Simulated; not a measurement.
# Phonon-limited resistivity of YSn3 (Pm-3m)

Aim: how strongly do electrons couple to phonons in YSn3 (Pm-3m), and what resistivity does that give?

Program: an electronic-structure code. Level of theory: DFT PBEsol, scalar-relativistic, plane waves, PAW. Results are calculated unless marked as measured.

## (1) Set-up

It takes space group Pm-3m (No. 221, cubic). Conventional cell: a = 4.666 Å, b = 4.666 Å, c = 4.666 Å, α = 90.00°, β = 90.00°, γ = 90.00°. Y has 12 Sn at 3.30 Å nearest. Nearest to Sn lie 4 Y at 3.30 Å and 8 Sn at 3.30 Å. Farther neighbours are not listed.

## (2) Relaxing cell and atoms

The structure is brought to rest under this functional.

The input, input.yaml:

```yaml
crystal:
  lattice:
    - [4.666, 0.0, 0.0]
    - [0.0, 4.666, 0.0]
    - [0.0, 0.0, 4.666]
  atoms:
    - { symbol: "Y", position: [0.0, 0.0, 0.0] }
    - { symbol: Sn, position: [0.0, 0.5, 0.5] }
    - { symbol: Sn, position: [0.5, 0.0, 0.5] }
    - { symbol: Sn, position: [0.5, 0.5, 0.0] }
kpoints:
  mp_grid: { grid: [6, 6, 6] }
hamiltonian:
  xc: pbesol
scf:
  occupations: { method: gaussian, width: 0.1 }
output:
  forces: true
  stress: true
  eigenvalues: true
  write_density: true
  write_potential: true
  elf: true
  volumetric_format: npy
relax:
  adjacent_minimum: "off"
  f_tol: 0.005
  max_steps: 80
  cell: { stress_tol: 0.05 }
```

On the command line:

```
dft run input.yaml --threads 8 --pin off --max-ram 16384MiB --backend cpu --events-out ev --progress --plain --runs-dir out
```

Numbers of over 12 decimals in the logs are rounded to 6 here.

The log of the run:

```text
Engine: dft, aarch64-unknown-linux-gnu
Pseudopotentials: kind: paw
Pseudopotential: Y, paw, valence charge 11, recommended cutoff 420 eV (normal), Y.paw
Pseudopotential: Sn, paw, valence charge 14, recommended cutoff 420 eV (normal), Sn.paw
Functional definition: PBEsol
  exchange = pbesol_x
  correlation = pbesol_c
Crystal: 4 atoms, lattice volume = 101.586 Å³
Basis set: ecut = 420 eV, 1935 PW (Γ), exchange–correlation on 64×64×64 points (8 copies of the dense FFT grid, shifted against one another)
Bands: 32, of which v1, the nominal top of the filled ones, is band 27 counted from 1 (26 counted from 0)
Symmetry: 48 space group operations
Space group: Pm-3m (ITA 221), of the structure as read, at distance tolerance 4.7e-5 Å
k-points: 20 of 216
Non-local potential: Y, projectors of the file, l = 0: 3, l = 1: 2, l = 2: 2, l = 3: 1
Non-local potential: Sn, projectors of the file, l = 0: 2, l = 1: 2, l = 2: 2, l = 3: 2
PAW form: soft (Blöchl's): semilocal exchange-correlation on the pseudo side does not see the compensation charge
PAW frozen core: Y, regenerated for the run's functional, and the local potential with it (the file was generated under x = pbe(κ = 0.804, μ = 0.219515), c = pbe(β = 0.066725))
PAW frozen core: Sn, regenerated for the run's functional, and the local potential with it (the file was generated under x = pbe(κ = 0.804, μ = 0.219515), c = pbe(β = 0.066725))
PAW one-centre angular grid: Y, 590 points (default); XC on 64 Gauss nodes
PAW one-centre angular grid: Sn, 590 points (default); XC on 64 Gauss nodes
Initial density: superposition of atomic densities (neutral atoms: chi_scale 0, normalization atom), corrected by the library's trained network
Initial wavefunctions: pseudopotential atomic-orbital guess
Functional: x = pbesol(κ = 0.804, μ = 0.123457), c = pbesol(β = 0.046)
SCF iter   1: F=—  HF=-21646.418727 eV  |F-HF|=—  |Δ(HF+E_count)|=         —  Δρ=3.46e-3  dr2=1.08e-2  ethr=1.77e-3  ⟨swp⟩=6.0  Hψ=2622  notcnv=0
preconditioner: auto → Kerker (q_TF=auto, 2.448 Å⁻¹)  [metal: Δε(μ)=0.052 eV  Ē_g=18.433 eV  σ=0.100 eV  W_gap=0.28  n_scr=26 (ndim 8)  ℏωp=26.3 eV  f_vac=0.000  D(μ)=2.35/eV (n_scr^D=18)]
SCF iter   2: F=—  HF=-21646.416249 eV  |F-HF|=—  |Δ(HF+E_count)|=   2.48e-3  Δρ=1.74e-3  dr2=3.45e-3  ethr=2.04e-5  ⟨swp⟩=2.8  Hψ=1249  notcnv=0
SCF iter   3: F=—  HF=-21646.415301 eV  |F-HF|=—  |Δ(HF+E_count)|=   9.48e-4  Δρ=3.20e-4  dr2=1.41e-4  ethr=6.51e-6  ⟨swp⟩=3.0  Hψ=1157  notcnv=0
SCF iter   4: F=—  HF=-21646.415281 eV  |F-HF|=—  |Δ(HF+E_count)|=   2.03e-5  Δρ=1.09e-4  dr2=1.73e-5  ethr=2.66e-7  ⟨swp⟩=1.8  Hψ=663  notcnv=0
SCF iter   5: F=—  HF=-21646.415277 eV  |F-HF|=—  |Δ(HF+E_count)|=   4.04e-6  Δρ=2.11e-5  dr2=5.90e-7  ethr=3.27e-8  ⟨swp⟩=2.4  Hψ=1050  notcnv=0
SCF iter   6: F=-21646.415277 eV  HF=-21646.415277 eV  |F-HF|=7.00e-9  |Δ(HF+E_count)|=   5.07e-8  Δρ=3.22e-6  dr2=1.91e-8  ethr=1.89e-10  ⟨swp⟩=12.4  Hψ=4424  notcnv=0
SCF 1 converged in 6 iterations: F = -21646.415277 eV  dr2 = 1.91e-8
  greatest PAW one-centre occupation: 0.992 electrons in one spin orbital (limit 2), on the Y atom at site 0 (counted from 0), in its partial waves of l = 0
relax step   1: F+E_penalty+E_count = -21646.41527709 eV  Δ(F+E_penalty+E_count) = +0.000e0 eV  max|allowed force component| = 4.566e-29 eV/Å  Δτ_max = 0.0000 Å  P = -0.674 GPa  Ω = 101.586 Å³  (6 SCF iters, dr2 threshold 1.00e-7 eV, accepted)
Crystal: 4 atoms, lattice volume = 99.877 Å³
Initial density: handed on by an earlier stage of this run
Initial wavefunctions: those handed on with the density
iter 1 solved again at ethr=4.29e-6 eV; its pass at ethr=3.10e-3 eV (dr2=2.27e-3 eV) is discarded
SCF iter   1: F=—  HF=-21646.417916 eV  |F-HF|=—  |Δ(HF+E_count)|=         —  Δρ=8.59e-4  dr2=2.75e-3  ethr=4.29e-6  ⟨swp⟩=2.4  Hψ=3546  notcnv=0
preconditioner: auto → Kerker (q_TF=auto, 2.455 Å⁻¹)  [metal: Δε(μ)=0.080 eV  Ē_g=18.460 eV  σ=0.100 eV  W_gap=0.42  n_scr=26 (ndim 8)  ℏωp=26.5 eV  f_vac=0.000  D(μ)=2.23/eV (n_scr^D=18)]
SCF iter   2: F=—  HF=-21646.417410 eV  |F-HF|=—  |Δ(HF+E_count)|=   5.06e-4  Δρ=5.13e-4  dr2=9.55e-4  ethr=4.29e-6  ⟨swp⟩=1.8  Hψ=680  notcnv=0
SCF iter   3: F=—  HF=-21646.417145 eV  |F-HF|=—  |Δ(HF+E_count)|=   2.66e-4  Δρ=1.00e-4  dr2=2.63e-5  ethr=1.80e-6  ⟨swp⟩=2.0  Hψ=761  notcnv=0
SCF iter   4: F=—  HF=-21646.417132 eV  |F-HF|=—  |Δ(HF+E_count)|=   1.27e-5  Δρ=3.30e-5  dr2=1.97e-6  ethr=4.96e-8  ⟨swp⟩=2.5  Hψ=977  notcnv=0
SCF iter   5: F=-21646.417132 eV  HF=-21646.417132 eV  |F-HF|=6.41e-8  |Δ(HF+E_count)|=   4.61e-7  Δρ=9.48e-6  dr2=1.72e-7  ethr=7.55e-10  ⟨swp⟩=11.1  Hψ=4419  notcnv=0
SCF 2 converged in 5 iterations: F = -21646.417132 eV  dr2 = 1.72e-7
relax step   2: F+E_penalty+E_count = -21646.41713163 eV  Δ(F+E_penalty+E_count) = -1.855e-3 eV  max|allowed force component| = 3.418e-30 eV/Å  Δτ_max = 0.0000 Å  P = +0.402 GPa  Ω = 99.877 Å³  energy of the carried Pulay correction = +3.050e-4 eV  (5 SCF iters, dr2 threshold 4.00e-7 eV, accepted)
Crystal: 4 atoms, lattice volume = 100.509 Å³
iter 1 solved again at ethr=5.45e-7 eV; its pass at ethr=3.10e-3 eV (dr2=2.89e-4 eV) is discarded
SCF iter   1: F=—  HF=-21646.417903 eV  |F-HF|=—  |Δ(HF+E_count)|=         —  Δρ=3.22e-4  dr2=3.87e-4  ethr=5.45e-7  ⟨swp⟩=2.8  Hψ=3259  notcnv=0
preconditioner: auto → Kerker (q_TF=auto, 2.452 Å⁻¹)  [metal: Δε(μ)=0.076 eV  Ē_g=18.478 eV  σ=0.100 eV  W_gap=0.40  n_scr=26 (ndim 8)  ℏωp=26.5 eV  f_vac=0.000  D(μ)=2.26/eV (n_scr^D=18)]
SCF iter   2: F=—  HF=-21646.417827 eV  |F-HF|=—  |Δ(HF+E_count)|=   7.61e-5  Δρ=1.93e-4  dr2=1.35e-4  ethr=5.45e-7  ⟨swp⟩=1.8  Hψ=688  notcnv=0
SCF iter   3: F=—  HF=-21646.417790 eV  |F-HF|=—  |Δ(HF+E_count)|=   3.75e-5  Δρ=3.73e-5  dr2=3.41e-6  ethr=2.54e-7  ⟨swp⟩=2.0  Hψ=760  notcnv=0
SCF iter   4: F=-21646.417789 eV  HF=-21646.417789 eV  |F-HF|=1.21e-7  |Δ(HF+E_count)|=   9.42e-7  Δρ=1.21e-5  dr2=2.60e-7  ethr=7.55e-10  ⟨swp⟩=11.6  Hψ=4866  notcnv=0
SCF 3 converged in 4 iterations: F = -21646.417789 eV  dr2 = 2.60e-7
  Residual-converged pass: ⟨swp⟩=1.1  Hψ=721  notcnv=0  max |occ|·‖R‖ = 6.9e-9 eV (tolerance 1.0e-8 eV)  dr2=2.60e-7  dr2_onsite=1.06e-8  max |Δocc| = 5.7e-10
relax step   3: F+E_penalty+E_count = -21646.41778857 eV  Δ(F+E_penalty+E_count) = -6.569e-4 eV  max|allowed force component| = 2.074e-29 eV/Å  Δτ_max = 0.0000 Å  P = -0.009 GPa  Ω = 100.509 Å³  energy of the carried Pulay correction = +1.916e-4 eV  (4 SCF iters, dr2 threshold 4.00e-7 eV, accepted)
Initial wavefunctions: pseudopotential atomic-orbital guess (no wavefunctions were taken with the density)
iter 1 solved again at ethr=2.26e-8 eV; its pass at ethr=3.10e-3 eV (dr2=1.20e-5 eV) is discarded
SCF iter   1: F=—  HF=-21646.417605 eV  |F-HF|=—  |Δ(HF+E_count)|=         —  Δρ=1.64e-5  dr2=2.83e-7  ethr=2.26e-8  ⟨swp⟩=4.0  Hψ=4708  notcnv=0
preconditioner: auto → Kerker (q_TF=auto, 2.452 Å⁻¹)  [metal: Δε(μ)=0.075 eV  Ē_g=18.468 eV  σ=0.100 eV  W_gap=0.40  n_scr=26 (ndim 8)  ℏωp=26.5 eV  f_vac=0.000  D(μ)=2.27/eV (n_scr^D=18)]
SCF iter   2: F=—  HF=-21646.417602 eV  |F-HF|=—  |Δ(HF+E_count)|=   3.72e-6  Δρ=9.94e-6  dr2=1.45e-7  ethr=5.34e-10  ⟨swp⟩=1.4  Hψ=652  notcnv=0
SCF iter   3: F=—  HF=-21646.417602 eV  |F-HF|=—  |Δ(HF+E_count)|=   2.15e-8  Δρ=1.97e-6  dr2=9.99e-9  ethr=2.73e-10  ⟨swp⟩=2.0  Hψ=783  notcnv=0
SCF iter   4: F=—  HF=-21646.417602 eV  |F-HF|=—  |Δ(HF+E_count)|=   2.24e-9  Δρ=6.45e-7  dr2=1.95e-10  ethr=1.89e-11  ⟨swp⟩=2.0  Hψ=786  notcnv=0
SCF iter   5: F=-21646.417602 eV  HF=-21646.417602 eV  |F-HF|=7.28e-12  |Δ(HF+E_count)|=  7.28e-12  Δρ=1.76e-7  dr2=1.92e-11  ethr=1.00e-12  ⟨swp⟩=7.0  Hψ=3157  notcnv=0
SCF 4 converged in 5 iterations: F = -21646.417602 eV  dr2 = 1.92e-11
relax step   4: F+E_penalty+E_count = -21646.41760169 eV  Δ(F+E_penalty+E_count) = +1.869e-4 eV  max|allowed force component| = 1.032e-29 eV/Å  Δτ_max = 0.0000 Å  P = -0.009 GPa  Ω = 100.509 Å³  stress off target by 9.01e-3 GPa  SCF on the basis re-selected at this cell (its energy is not comparable with the rows above)  (5 SCF iters)
basis re-selected at this cell: Δ(F+E_penalty+E_count) = +1.869e-4 eV, ΔP = -0.000 GPa vs the last step (what re-selecting the basis moved, of the pressure what is left beyond the Pulay correction that the steps carried, after the strain that the cell walked since its last selection, with what the two solves' SCF thresholds leave and, on support functions, any second-order correction that the steps lacked; it is no m [...]
SCF converged after 5 iterations
Free energy (F): -21646.417602 eV
Harris-Foulkes:  -21646.417602 eV  (|F-HF|=7.28e-12)
Internal energy: -21646.406256 eV  (E = F + TS)
E sigma→0 (E₀):  -21646.411929 eV
Entropy (-TS):   -0.011346 eV (-2.837 meV/atom)
Fermi energy:    12.329178 eV
--- Per-component energies (eV) ---
  E_band       = -279.408234
  E_kinetic    = 869.961686
  E_local      = -2875.613976  (includes V_loc(G=0)·N_el)
  E_nonlocal   = -40.371151
  E_hartree    = 1688.665169
  E_xc         = -1312.603059
  E_vxc        = -493.057684  (∫ρ·V_xc dr)
  E_paw        = -14968.044212  (= ΣΔE_a)
  E_vpaw       = -1117.657441  (= ΣTr[D̂ρ^β])
  E_aug_tail   = 0.000002  (compensation charges beyond the density's cutoff)
  E_ewald      = -5009.404007
  E_core_change = 1.003292  (= ΣΔE_core)
  E_smearing   = -0.011346  (= −TS)
  E_closure    = -0.000000  (closes the sum)
  Σ components = -21646.417602   (vs F -21646.417602, Δ=0.00e0)
--- Forces (eV/Å), atoms counted from 1 ---
  atom   1  Y      0.00000000    -0.00000000    -0.00000000
  atom   2  Sn     0.00000000     0.00000000     0.00000000
  atom   3  Sn     0.00000000     0.00000000    -0.00000000
  atom   4  Sn     0.00000000     0.00000000    -0.00000000
  max |Σ_I F_I| component: 2.18e-29 eV/Å
--- Stress (GPa, compression-positive) ---
       -0.009007      -0.000000      -0.000000
       -0.000000      -0.009007       0.000000
       -0.000000       0.000000      -0.009007
  P = ⅓ Tr σ = -0.0090 GPa (-0.090 kbar)
--- Band table (eV; the first three rows and the last of 20) ---
  k-point 0: bands = [... 23 lower, 9.1870, 9.1870, 13.6188, 13.6188, 13.6188, 13.6475, 14.2462, 14.2462, ... 1 higher]
  k-point 1: bands = [... 23 lower, 9.2657, 9.9827, 12.3861, 12.7893, 12.7893, 13.6518, 14.1951, 14.6502, ... 1 higher]
  k-point 2: bands = [... 23 lower, 9.4264, 10.9035, 11.2100, 12.1766, 12.1766, 13.7215, 14.2506, 14.6732, ... 1 higher]
  k-point 19: bands = [... 23 lower, 8.5898, 8.5898, 8.5898, 13.0664, 14.7511, 14.7511, 15.6092, 15.6092, ... 1 higher]
--- Relaxed structure (3 steps of the walk, 3 accepted, 1 SCFs on fresh bases) ---
  F+E_penalty+E_count = -21646.41760169 eV   max|allowed force component| = 1.032e-29 eV/Å   (the final SCF, on the basis selected at the relaxed cell)
  cell:  # Å, volume = 100.5091 Å³
    - [4.649453, 0, 0]
    - [0, 4.649453, 0]
    - [0, 0, 4.649453]
  atoms:
    - { symbol: Y, position: [0, 0, 0] }
    - { symbol: Sn, position: [0, 0.5, 0.5] }
    - { symbol: Sn, position: [0.5, 0, 0.5] }
    - { symbol: Sn, position: [0.5, 0.5, 0] }
```

The job ended after 2.2 s (8 threads of Arm Neoverse V2, shared host; peak memory 0.53 GiB).

Relaxation path:

| step | energy less that of the first step (eV) | largest force component (eV/Å) | pressure (GPa) | volume (Å³) |
| --- | --- | --- | --- | --- |
| 1 | 0.0000 | 0.0000 | -0.67 | 101.59 |
| 2 | -0.0019 | 0.0000 | 0.40 | 99.88 |
| 3 | -0.0025 | 0.0000 | -0.01 | 100.51 |
| 4* | -0.0023 | 0.0000 | -0.01 | 100.51 |

Relaxation steps marked * repeat the geometry before them on a plane-wave basis chosen anew for their cell, so energy and pressure can jump there.

The run keeps the 48 symmetry operations that it works with, so distortions that break them were not tested.

| conventional cell, symmetrised | before | after | change |
| --- | --- | --- | --- |
| a (Å) | 4.666 | 4.649 | -0.4 % |
| b (Å) | 4.666 | 4.649 | -0.4 % |
| c (Å) | 4.666 | 4.649 | -0.4 % |
| volume (Å³/atom) | 25.40 | 25.13 | -1.1 % |

The relaxed structure:

```xyz
4
Lattice="4.6495 0.0000 0.0000 0.0000 4.6495 0.0000 0.0000 0.0000 4.6495" Properties=species:S:1:pos:R:3 pbc="T T T"
Y     0.0000    0.0000    0.0000
Sn    0.0000    2.3247    2.3247
Sn    2.3247    0.0000    2.3247
Sn    2.3247    2.3247    0.0000
```

This step gave:

- pressure: -0.009007 GPa
- volume per atom: 25.13 Å³
- metallic on mesh: yes
- gap on the k-mesh: 0 eV

ELF in the ac plane at fractional y = 0.000, with atoms of Y and Sn within 0.2 Å of it. It is the smooth field of the valence electrons, not physical close to the nuclei.

Values, 13 rows by 14 columns, each cell a mean:
```
0.66 0.81 0.77 0.30 0.08 0.13 0.19 0.20 0.17 0.10 0.10 0.54 0.82 0.75
0.83 0.79 0.54 0.16 0.15 0.27 0.33 0.34 0.32 0.22 0.11 0.30 0.67 0.82
0.47 0.36 0.19 0.17 0.34 0.43 0.43 0.42 0.43 0.41 0.26 0.15 0.25 0.42
0.09 0.10 0.17 0.35 0.45 0.40 0.35 0.34 0.37 0.42 0.44 0.26 0.13 0.09
0.10 0.16 0.31 0.45 0.39 0.31 0.21 0.17 0.25 0.35 0.42 0.41 0.24 0.12
0.15 0.23 0.38 0.42 0.34 0.19 0.03 0.01 0.08 0.27 0.37 0.43 0.31 0.18
0.16 0.24 0.38 0.41 0.33 0.16 0.01 0.00 0.05 0.25 0.36 0.43 0.32 0.19
0.13 0.20 0.35 0.44 0.36 0.26 0.11 0.07 0.17 0.31 0.39 0.43 0.29 0.16
0.07 0.11 0.23 0.42 0.43 0.36 0.31 0.29 0.33 0.38 0.45 0.35 0.17 0.08
0.24 0.18 0.14 0.24 0.42 0.44 0.40 0.38 0.41 0.45 0.36 0.18 0.14 0.21
0.73 0.63 0.36 0.14 0.22 0.36 0.40 0.40 0.39 0.32 0.16 0.20 0.48 0.70
0.79 0.83 0.70 0.23 0.10 0.18 0.24 0.25 0.22 0.14 0.10 0.44 0.79 0.82
0.48 0.76 0.80 0.35 0.07 0.10 0.15 0.16 0.14 0.08 0.11 0.59 0.83 0.65
```
Columns run along a (4.6 Å), rows up along c (4.6 Å). Atoms in or near the plane, at fractional coordinates: Y at (0.00, 0.00), Sn at (0.50, 0.50).

Valence density in the ac plane at fractional y = 0.000, with atoms of Y and Sn within 0.2 Å of it. It is the smooth field of the valence electrons, not physical close to the nuclei.

Ten steps, logarithmic in the rise over the least value, from '0' (0 e/Å³) to '9' (14 e/Å³), each cell a mean:
```
76520000001356
65310000000245
32100111110123
00001233221000
00012466531000
00013689852100
00013799852100
00013578642100
00012344421000
21101122111011
54210000000134
66410000000356
66520000001467
```
Columns run along a (4.6 Å), rows up along c (4.6 Å). Atoms in or near the plane, at fractional coordinates: Y at (0.00, 0.00), Sn at (0.50, 0.50).

Electrostatic potential energy in the ac plane at fractional y = 0.000, with atoms of Y and Sn within 0.2 Å of it. With pseudopotentials it is smooth inside the atoms' cores, unlike the true potential.

Values in eV, 13 rows by 14 columns, each cell a mean:
```
-46 -42 -23   1  10  13  15  15  14  12   7  -8 -32 -45
-34 -25  -7   6  11  13  14  14  14  12   9   2 -15 -30
 -6  -1   5  10  11  11  10  10  11  12  11   8   3  -4
  8   9  11  11   9   4  -1  -2   1   7  11  11  10   9
 13  13  13  11   3  -4   2   6  -2  -3   8  12  13  13
 15  14  13   9  -3   3  27  30  19  -4   3  12  14  15
 15  15  13   9  -4   8  30  30  24  -2   2  11  14  15
 14  14  13  10   0  -3  15  21   7  -5   5  12  14  14
 11  11  12  11   7  -1  -4  -4  -4   2  10  12  12  11
  3   5   8  11  11   9   6   6   8  10  11  10   7   4
-21 -13  -1   8  11  13  13  13  13  12  10   5  -5 -17
-44 -36 -17   3  10  13  14  15  14  12   8  -4 -26 -41
-46 -45 -27  -1   9  13  15  15  14  12   7 -11 -36 -46
```
Columns run along a (4.6 Å; values clipped at the 3rd and 97th percentile), rows up along c (4.6 Å). Atoms in or near the plane, at fractional coordinates: Y at (0.00, 0.00), Sn at (0.50, 0.50).

The largest force is now zero by symmetry and the largest stress component 0.0090 GPa, small enough for phonons.

[end of part 1 of 3]

[Logs are printed without paths, hosts, clocks, repeated set-up lines and the standing remarks that a program may print on its own settings, such as how far it seeks lower states.]

[Hosts, paths, dates, database ids (printed as entryN), source tags and the programs' standing remarks are cut or masked in the printed files.]
